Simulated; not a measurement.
# 1T-MnSe2 monolayer in a perpendicular field, part 2 of 2

Aim: how the 1T-MnSe2 monolayer screens a field along its normal, and what the field does to its bands. A positive field points along +c.

Plane-wave DFT, PBE-D3(BJ), built-in PAW.

So far. Step 2 (Relaxing the slab): The lattice constant a goes from 3.490 to 3.410 Å.

### Step 3. Single point, field 0

A sawtooth potential applies the field, turning back in the middle of the vacuum. With the dipole correction the typed value is the field outside the slab. The induced dipole is small, so the SCF threshold is tight.

The cell differs from the one that the last finished run ended in (c 36.761 → 20.919 Å).

input.yaml

```yaml
crystal:
  lattice:
    - [3.4096000641, 0.0, 0.0]
    - [-1.7048000321, 2.9528002723, 0.0]
    - [0.0, 0.0, 20.9193174231]
  atoms:
    - { symbol: Se, position: [0.6666666667, 0.3333333333, 0.4302243624], spin: -0.06 }
    - { symbol: Mn, position: [0.0, 0.0, 0.5], spin: 2.68 }
    - { symbol: Se, position: [0.3333333333, 0.6666666667, 0.5697756376], spin: -0.06 }
magnetization:
  spin_polarized: true
kpoints:
  mp_grid: { grid: [18, 18, 1] }
  band_path:
    path: [[0, 0, 0], [0.5, 0, 0], [0.33333333, 0.33333333, 0], [0, 0, 0]]
    npoints: 16
hamiltonian:
  xc: pbe
  dispersion: d3bj
scf:
  occupations: { method: fermi_dirac, width: 0.02585 }
  convergence: { dr2_threshold: 1.0e-10 }
efield:
  axis: 3
  dipole_correction: true
  ramp_position: 0.97
  ramp_width: 0.06
  amplitude: 0
output:
  dos: { projected: true, e_range: [-6, 5] }
  write_potential: true
  write_density: true
  volumetric_format: npy
  elf: true
```

On the command line:

```console
$ dft run input.yaml --threads 2 --pin off --max-ram 3072MiB --backend cpu --events-out ev --progress --plain --runs-dir out
```

Numbers of over 12 decimals in the logs are rounded to 6 here.

Output:

```text
[...]
Crystal: 3 atoms, lattice volume = 210.613 Å³
Basis set: ecut = 420 eV, 4089 PW (Γ)
Bands: 30, of which v1, the nominal top of the filled ones, is band 24 counted from 1 (23 counted from 0)
Symmetry: 6 space group operations
k-points: 37 of 324 (time reversal used)
[...]
Starting moments: Σ|m| = 2.8 μB on 3 of 3 sites
[...]
SCF iter   1: F=—  HF=-14837.844412 eV  |F-HF|=—  |Δ(HF+E_count)|=         —  Δρ=1.44e-2 (↑1.36e-2 ↓1.44e-2)  dr2=8.55e-1  dr2_m=2.57e-1  M=2.665 μB ∫|m|=3.082 μB  β_m=1.00  ethr=1.73e-3  p=0.000 e·Å  D=4.39e-14 V/Å  ΔV_dip=-0.00 eV  dr2_dipole=6.76e-10  V_vac-E_F(+/−)=5.42/5.42 eV  ⟨swp⟩=1.0  Hψ=14193  notcnv=0
[...]
efield: sawtooth ramp at fractional position 0.9700 (set: `efield.ramp_position`, or a place that a band, a saddle search or an elastic batch's reference lends), width 0.0600; the density the first Hamiltonian is built on has a dipole p = 0.000 e·Å; the dipole correction subtracts the counter field D = 4.39e-14 V/Å, which shifts the + side's vacuum level by -0.00 eV against the − side's; the planar-averaged density in the ramp window peaks in size at 9.2e-6 e/Å³
[...]
SCF iter   2: F=—  HF=-14838.311892 eV  |F-HF|=—  |Δ(HF+E_count)|=   4.67e-1  Δρ=5.00e-3 (↑4.74e-3 ↓5.00e-3)  dr2=1.35e-1  dr2_m=5.80e-3  M=2.694 μB ∫|m|=3.157 μB  β_m=0.37  ethr=1.73e-3  p=0.000 e·Å  D=2.45e-6 V/Å  ΔV_dip=-0.00 eV  dr2_dipole=8.34e-12  V_vac-E_F(+/−)=4.89/4.89 eV  ⟨swp⟩=3.3  Hψ=4211  notcnv=0  defer=35
density mixer auto → msr1: a metal under ldos (density of states about μ 0.80 of a free-electron gas's, 14 screened modes)
SCF iter   3: F=—  HF=-14838.876361 eV  |F-HF|=—  |Δ(HF+E_count)|=   5.64e-1  Δρ=3.00e-3 (↑3.00e-3 ↓2.90e-3)  dr2=2.65e-2  dr2_m=7.06e-3  M=2.707 μB ∫|m|=3.155 μB  β_m=0.61  ethr=2.88e-4  p=0.000 e·Å  D=2.95e-6 V/Å  ΔV_dip=-0.00 eV  dr2_dipole=4.86e-10  V_vac-E_F(+/−)=4.78/4.78 eV  ⟨swp⟩=3.1  Hψ=3469  notcnv=0  defer=97
[...]
SCF iter  12: F=-14839.146178 eV  HF=-14839.146178 eV  |F-HF|=5.46e-12  |Δ(HF+E_count)|=  2.53e-10  Δρ=4.52e-8 (↑4.52e-8 ↓4.06e-8)  dr2=1.85e-11  dr2_m=1.36e-13  M=2.711 μB ∫|m|=3.084 μB  ethr=1.00e-12  p=0.000 e·Å  D=2.90e-8 V/Å  ΔV_dip=-0.00 eV  dr2_dipole=3.22e-14  V_vac-E_F(+/−)=5.04/5.04 eV  ⟨swp⟩=7.1  Hψ=7154  notcnv=0
SCF 1 converged in 12 iterations: F = -14839.146178 eV  dr2 = 1.85e-11
[...]
NSCF: frozen V_eff on 49 k-points
efield: sawtooth ramp at fractional position 0.9700 (kept from the solve that this one continues, or follows in the run), width 0.0600; the density the first Hamiltonian is built on has a dipole p = 0.000 e·Å; the dipole correction subtracts the counter field D = 2.90e-8 V/Å, which shifts the + side's vacuum level by -0.00 eV against the − side's; the planar-averaged density in the ramp window peaks in size at 8.8e-6 e/Å³
SCF converged after 12 iterations
Magnetization: 2.7108 μB (24.8554 up, 22.1446 down)
Absolute magnetization: 3.0765 μB (∫|ρ↑−ρ↓|, with the PAW one-centre terms)
[...]
Per-site moments (μB) at R_I (Å): [(-0.058362, 1.010897), (2.690587, 1.010897), (-0.058362, 1.010897)]
Free energy (F): -14839.146178 eV
[...]
Internal energy: -14839.143755 eV  (E = F + TS)
E sigma→0 (E₀):  -14839.144967 eV
Entropy (-TS):   -0.002423 eV (-0.808 meV/atom)
Fermi energy:    -0.593076 eV
Dipole field:    D = -0.000000 V/Å  (p = -0.000000 e·Å, saw-weighted, corrected)
Work function:   Φ+ = 5.0401 eV   Φ− = 5.0401 eV
Levels:          The Fermi level and band energies are counted from a zero that moves with the ramp; work functions are not
[...]
--- Band table (eV; the first three rows and the last of 74) ---
  k-point 0 ↑: bands = [... 20 lower, -3.1295, -2.6082, -2.2399, -0.0747, -0.0747, 1.5951, 1.5951, 3.6672, ... 2 higher]
  k-point 1 ↑: bands = [... 20 lower, -3.1538, -2.6323, -2.1569, -0.2782, -0.1099, 1.3471, 1.5520, 3.7455, ... 2 higher]
  k-point 2 ↑: bands = [... 20 lower, -3.2190, -2.7065, -1.9633, -0.7493, -0.2213, 0.7904, 1.4474, 3.9468, ... 2 higher]
  k-point 36 ↓: bands = [... 20 lower, -3.1562, -3.1562, 0.2047, 0.4923, 0.4923, 1.2969, 1.2969, 5.6973, ... 2 higher]
```

Wall time 28 s (2 threads of Intel Xeon Platinum 8488C (Sapphire Rapids), shared host); peak memory 0.84 GiB.

Numbers from this step:

```
energy at zero smearing   : -14839.1450 eV
total moment              : 2.711 μB
site moments              : -0.05836, 2.691, -0.05836 μB
work function, upper face : 5.040 eV
dipole along the normal   : -2.40e-7 e·Å
```

Running mean over a fixed 2.8 Å (it still follows the layers) of the planar mean; the ramp of the sawtooth is left out. The electron's electrostatic potential energy less the Fermi level by z:

```tsv
z (Å)	electron's electrostatic potential energy less the Fermi level (eV)
2.91	5.04
3.34	5.04
3.78	5.04
4.07	5.04
4.50	5.04
4.94	5.04
5.38	5.03
5.81	5.01
6.10	4.97
6.54	4.79
6.97	4.12
7.41	2.82
7.84	1.31
8.28	-0.299
8.57	-1.48
9.01	-3.60
9.44	-5.64
9.88	-6.58
10.31	-6.80
10.60	-6.80
11.04	-6.58
11.48	-5.64
11.91	-3.60
12.35	-1.48
12.64	-0.299
13.07	1.31
13.51	2.82
13.95	4.12
14.38	4.79
14.82	4.97
15.11	5.01
15.54	5.03
15.98	5.04
16.42	5.04
16.85	5.04
17.14	5.04
17.58	5.04
18.01	5.04
```

The density of states has structure finer than the step of the table below, so its rows give means over 0.2 eV, whole bins alone (the curve runs from -6 to 1.99 eV). Peaks (eV: height): total -4.57: 5.69, -3.63: 13.6, -2.61: 5.36, -2.31: 6.40, 1.00: 9.55, 1.09: 7.58, 1.25: 12.0; up -4.90: 4.60, -4.57: 3.71, -4.10: 3.53, -3.90: 4.46, -3.63: 13.2, -2.31: 4.18, 1.36: 4.87; down -4.62: 2.99, -3.46: 3.13, -2.53: 3.96, 0.31: 2.71, 1.00: 8.60, 1.09: 6.59, 1.25: 10.3.

The density of states by energy, zero at the Fermi level; means over each step; values in states/eV a cell:

```tsv
energy (eV)	total	up	down
-5.8	0.745	0.488	0.256
-5.6	1.02	0.563	0.456
-5.4	1.44	0.957	0.487
-5.2	1.35	0.769	0.577
-5.0	2.71	1.89	0.821
-4.8	3.78	2.31	1.46
-4.6	3.64	1.48	2.16
-4.4	2.03	0.503	1.52
-4.2	1.81	0.985	0.826
-4.0	2.87	2.43	0.441
-3.8	1.25	0.855	0.392
-3.6	5.01	4.50	0.504
-3.4	3.42	1.67	1.76
-3.2	2.65	1.19	1.47
-3.0	3.19	1.29	1.90
-2.8	3.99	2.03	1.95
-2.6	4.68	1.75	2.93
-2.4	3.78	2.43	1.34
-2.2	3.93	2.50	1.43
-2.0	3.06	2.00	1.06
-1.8	2.77	1.76	1.01
-1.6	2.76	1.46	1.30
-1.4	3.67	2.45	1.22
-1.2	3.11	2.17	0.944
-1.0	1.44	0.973	0.465
-0.8	1.04	0.772	0.272
-0.6	0.832	0.646	0.186
-0.4	0.596	0.447	0.149
-0.2	0.766	0.361	0.405
0.0	1.12	0.282	0.839
0.2	1.59	0.277	1.31
0.4	2.17	0.670	1.50
0.6	2.14	1.24	0.908
0.8	2.03	1.38	0.654
1.0	6.29	1.01	5.28
1.2	5.42	1.42	4.00
1.4	2.25	2.22	0.0320
1.6	2.18	1.31	0.878
1.8	2.61	0.649	1.96
```

Projected DOS per atom over height of the atomic layer and energy from the Fermi level. Layers: Se Mn Se from below.

Ten even steps from '0' (0.17 states/eV) to '9' (4.58 states/eV), each cell a mean:
```
020
111
191
020
020
010
000
000
101
212
121
141
242
131
121
131
121
101
313
101
000
000
```
Columns: height of the atomic layer (Å) from 9 to 11.9; rows upwards: energy from the Fermi level (eV) from -5.96 to 1.96.

Projected DOS per atom, spin up over height of the atomic layer and energy from the Fermi level. Layers: Se Mn Se from below.

Ten even steps from '0' (0.04 states/eV) to '9' (1.96 states/eV), each cell a mean:
```
101
222
111
121
000
000
000
101
222
242
141
191
161
151
131
282
252
010
323
111
111
000
```
Columns: height of the atomic layer (Å) from 9 to 11.9; rows upwards: energy from the Fermi level (eV) from -5.96 to 1.96.

Projected DOS per atom, spin down over height of the atomic layer and energy from the Fermi level. Layers: Se Mn Se from below.

Ten even steps from '0' (0.03 states/eV) to '9' (4.17 states/eV), each cell a mean:
```
020
000
090
010
020
010
000
000
000
101
000
101
121
111
101
000
000
101
101
000
000
000
```
Columns: height of the atomic layer (Å) from 9 to 11.9; rows upwards: energy from the Fermi level (eV) from -5.96 to 1.96.

Deep bands are left out, so band numbers here count from the lowest band kept and differ from the log's. The electronic bands at the labelled points (eV, zero at the Fermi level; # counts the bands kept):

```tsv
point	up #8	up #9	up #10	up #11	down #5	down #6	down #7	down #8
Γ	0.52	0.52	2.19	2.19	0.09	0.09	0.46	0.46
halfway	-1.15	-0.25	0.57	1.80	-1.31	-1.12	0.05	1.13
M	-1.79	-1.51	1.38	1.70	-2.32	-1.49	-0.23	0.90
halfway	-1.73	-1.46	0.80	1.26	-2.55	-2.40	0.45	0.98
K	-1.52	-1.52	0.78	0.78	-2.56	-2.56	0.80	1.09
halfway	-1.21	-0.68	0.78	1.19	-2.11	-1.30	0.44	0.98
Γ	0.52	0.52	2.19	2.19	0.09	0.09	0.46	0.46
```

Spin density in the ca plane at fractional y = 0.000, with atoms of Mn within 0.2 Å of it.

Values in e/Å³, 5 rows by 16 columns, each cell a mean:
```
0.0 0.0 0.0 0.0 0.0 0.0 0.0 0.0 0.9 0.9 0.0 0.0 0.0 0.0 0.0 0.0
0.0 0.0 0.0 0.0 0.0 0.0 0.0 0.0 0.1 0.1 0.0 0.0 0.0 0.0 0.0 0.0
0.0 0.0 0.0 0.0 0.0 0.0 0.0 0.0 0.0 0.0 0.0 0.0 0.0 0.0 0.0 0.0
0.0 0.0 0.0 0.0 0.0 0.0 0.0 0.0 0.1 0.1 0.0 0.0 0.0 0.0 0.0 0.0
0.0 0.0 0.0 0.0 0.0 0.0 0.0 0.0 1.4 1.4 0.0 0.0 0.0 0.0 0.0 0.0
```
Columns run along c (16.0 Å, from fractional 0.08 to 0.85 of the cell), rows up along a (3.4 Å). Atoms in or near the plane, at fractional coordinates: Mn at (0.50, 0.00).

ELF in the ca plane at fractional y = 0.000, with atoms of Mn within 0.2 Å of it. It is the smooth field of the valence electrons, not physical close to the nuclei.

Ten even steps from '0' (0.00) to '9' (0.87), each cell a mean:
```
00000000000000000001112698411100000000000000
00000000000000000123442344234421000000000000
00000000000000002456775211367765310000000000
00000000000000014678877423578887521000000000
00000000000000024788877423678887631000000000
00000000000000013577776312577776420000000000
00000000000000001245653222256543100000000000
00000000000000000012222476322210000000000000
00000000000000000000113799511100000000000000
```
Columns run along c (16.0 Å, from fractional 0.08 to 0.85 of the cell), rows up along a (3.4 Å). Atoms in or near the plane, at fractional coordinates: Mn at (0.50, 0.00).

Valence density in the ca plane at fractional y = 0.000, with atoms of Mn within 0.2 Å of it. It is the smooth field of the valence electrons, not physical close to the nuclei.

Values in units of 1e0 e/Å³, 5 rows by 16 columns, each cell a mean:
```
0.0 0.0 0.0 0.0 0.0 0.0 0.0 0.2 4.5 4.5 0.2 0.0 0.0 0.0 0.0 0.0
0.0 0.0 0.0 0.0 0.0 0.0 0.1 0.3 0.3 0.3 0.3 0.1 0.0 0.0 0.0 0.0
0.0 0.0 0.0 0.0 0.0 0.0 0.1 0.4 0.3 0.3 0.4 0.1 0.0 0.0 0.0 0.0
0.0 0.0 0.0 0.0 0.0 0.0 0.1 0.3 0.6 0.6 0.3 0.1 0.0 0.0 0.0 0.0
0.0 0.0 0.0 0.0 0.0 0.0 0.0 0.1 7.1 7.1 0.1 0.0 0.0 0.0 0.0 0.0
```
Columns run along c (16.0 Å, from fractional 0.08 to 0.85 of the cell), rows up along a (3.4 Å). Atoms in or near the plane, at fractional coordinates: Mn at (0.50, 0.00).

The work function of the upper face is 5.04 eV.

### Step 4. Single point, field 0.1 V/Å

input.yaml: that of step 3 with these lines changed.

```diff
@@ -27,5 +27,4 @@
   ramp_width: 0.06
-  amplitude: 0
+  amplitude: 0.1
 output:
-  dos: { projected: true, e_range: [-6, 5] }
   write_potential: true
@@ -33,2 +32 @@
   volumetric_format: npy
-  elf: true
```

Output:

```text
[...]
Crystal: 3 atoms, lattice volume = 210.613 Å³
Basis set: ecut = 420 eV, 4089 PW (Γ)
Bands: 30, of which v1, the nominal top of the filled ones, is band 24 counted from 1 (23 counted from 0)
Symmetry: 6 space group operations
k-points: 37 of 324 (time reversal used)
[...]
Starting moments: Σ|m| = 2.8 μB on 3 of 3 sites
[...]
k-point 1 ↑: bands = [... 20 lower, -3.1543, -2.6330, -2.1573, -0.2787, -0.1104, 1.3466, 1.5515, 3.6420, ... 2 higher]
  k-point 2 ↑: bands = [... 20 lower, -3.2195, -2.7072, -1.9637, -0.7498, -0.2219, 0.7899, 1.4469, 3.8289, ... 2 higher]
  k-point 36 ↓: bands = [... 20 lower, -3.1643, -3.1490, 0.2042, 0.4916, 0.4920, 1.2954, 1.2974, 5.6960, ... 2 higher]
[key lines of the parts left out:]
SCF converged after 13 iterations
Magnetization: 2.7108 μB (24.8554 up, 22.1446 down)
Free energy (F): -14839.147641 eV
Fermi energy:    -0.593568 eV
Dipole field:    D = 0.025129 V/Å  (p = 0.029248 e·Å, saw-weighted, corrected)
```

Elapsed: 29 s, on 2 threads; peak memory 0.84 GiB.

The dipole is 0.0292 e·Å.

### Step 5. Atoms held, field -0.1 V/Å

input.yaml: that of step 4 with these lines changed.

```diff
@@ -27,3 +27,3 @@
   ramp_width: 0.06
-  amplitude: 0.1
+  amplitude: -0.1
 output:
```

Output:

```text
[...]
Crystal: 3 atoms, lattice volume = 210.613 Å³
Basis set: ecut = 420 eV, 4089 PW (Γ)
Bands: 30, of which v1, the nominal top of the filled ones, is band 24 counted from 1 (23 counted from 0)
Symmetry: 6 space group operations
k-points: 37 of 324 (time reversal used)
[...]
Starting moments: Σ|m| = 2.8 μB on 3 of 3 sites
[...]
k-point 1 ↑: bands = [... 20 lower, -3.1543, -2.6330, -2.1573, -0.2787, -0.1104, 1.3466, 1.5515, 3.6420, ... 2 higher]
  k-point 2 ↑: bands = [... 20 lower, -3.2195, -2.7072, -1.9637, -0.7498, -0.2219, 0.7899, 1.4469, 3.8289, ... 2 higher]
  k-point 36 ↓: bands = [... 20 lower, -3.1643, -3.1490, 0.2042, 0.4916, 0.4920, 1.2954, 1.2974, 5.6960, ... 2 higher]
[key lines of the parts left out:]
SCF converged after 13 iterations
Magnetization: 2.7108 μB (24.8554 up, 22.1446 down)
Free energy (F): -14839.147641 eV
Fermi energy:    -0.593568 eV
Dipole field:    D = -0.025129 V/Å  (p = -0.029248 e·Å, saw-weighted, corrected)
```

Wall time 29 s (2 threads); peak memory 0.83 GiB.

The dipole is -0.0292 e·Å.

### Step 6. Response, atoms held

This step: plane-wave DFT, PBE-D3(BJ), built-in PAW; response to a field along the normal, atoms held.

The dipoles give the slope, and the difference of two potentials shows where the field is screened.

Numbers from this step:

```
equivalent conductor thickness p/(ε₀AE) : 5.257 Å
distance between the outer atoms        : 2.919 Å
```

Table of dipole of the cell by applied field:

```tsv
applied field (V/Å)	dipole of the cell (e·Å)
-0.1000	-0.0292
0.0000	-2.4e-7
0.1000	0.0292
```

The total moment stays at 2.71 μB for applied field from -0.1 to 0.1 V/Å.

Local field over the applied field, running mean. From the potentials at -0.1 and 0.1 V/Å; running mean over 2.5 Å. The local field over applied field by z:

```tsv
z (Å)	local field over applied field
4.5	0.998
5.0	0.995
5.5	0.985
6.0	0.960
6.5	0.900
7.0	0.784
7.5	0.621
8.0	0.443
8.5	0.268
9.0	0.130
9.5	0.0552
10.0	0.0215
10.5	0.0102
11.0	0.0256
11.5	0.0632
12.0	0.148
12.5	0.294
13.0	0.472
13.5	0.649
14.0	0.806
14.5	0.913
15.0	0.966
15.5	0.987
16.0	0.996
16.5	0.999
```

Electrons, planar mean, per unit field. The induced electron density by z:

z (Å), induced electron density (e/Å³ per V/Å) and a bar from the least value:
```
      4.5    0.00001 ###############
      5.0    0.00002 ###############
      5.5    0.00007 ###############
      6.0    0.00019 ################
      6.5    0.00051 #################
      7.0    0.00126 ####################
      7.5    0.00264 ##########################
      8.0    0.00356 ##############################
      8.5    0.00172 ######################
      9.0    0.00082 ##################
      9.5    0.00053 #################
     10.0   -0.00078 ############
     10.5    0.00004 ###############
     11.0    0.00071 ##################
     11.5   -0.00068 ############
     12.0   -0.00087 ###########
     12.5   -0.00206 ######
     13.0   -0.00355 
     13.5   -0.00239 #####
     14.0   -0.00110 ##########
     14.5   -0.00044 #############
     15.0   -0.00016 ##############
     15.5   -0.00006 ###############
     16.0   -0.00002 ###############
     16.5   -0.00001 ###############
```

By hand: between -0.1 and 0.1 V/Å the dipole changes by 0.05850 e·Å, a slope of 0.2925 e·Å²/V. A perfect conductor of thickness t has p = ε₀AEt, so t = 180.95 × 0.2925 / 10.068 = 5.26 Å (e/ε₀ = 180.95 V·Å, A in Å²).

The induced dipole is that of a conductor 5.26 Å thick.

### Step 7. Outcome

- gap without field: none
- work function, upper face: 5.04 eV
- equivalent conductor thickness, atoms held: 5.26 Å

In words: The induced dipole equals that of a perfect conductor 5.26 Å thick, while the outer atoms lie 2.92 Å apart. There is no gap over 0.03 eV, with or without the field. For an open d or f shell that can be the fault of a semilocal functional without a Hubbard term. The magnetic order is the one reached from the typed start; other orders were not compared. Spin-orbit coupling is left out.

[Logs are printed without paths, hosts, clocks, repeated set-up lines and the standing remarks that a program may print on its own settings, such as how far it seeks lower states.]

[Hosts, paths, dates, database ids (printed as entryN), source tags and the programs' standing remarks are cut or masked in the printed files.]

[Maps of the electrostatic potential energy from the program leave out the sawtooth potential of an applied field or a dipole correction, so their vacuum need not be flat; planar profiles and work functions include it.]
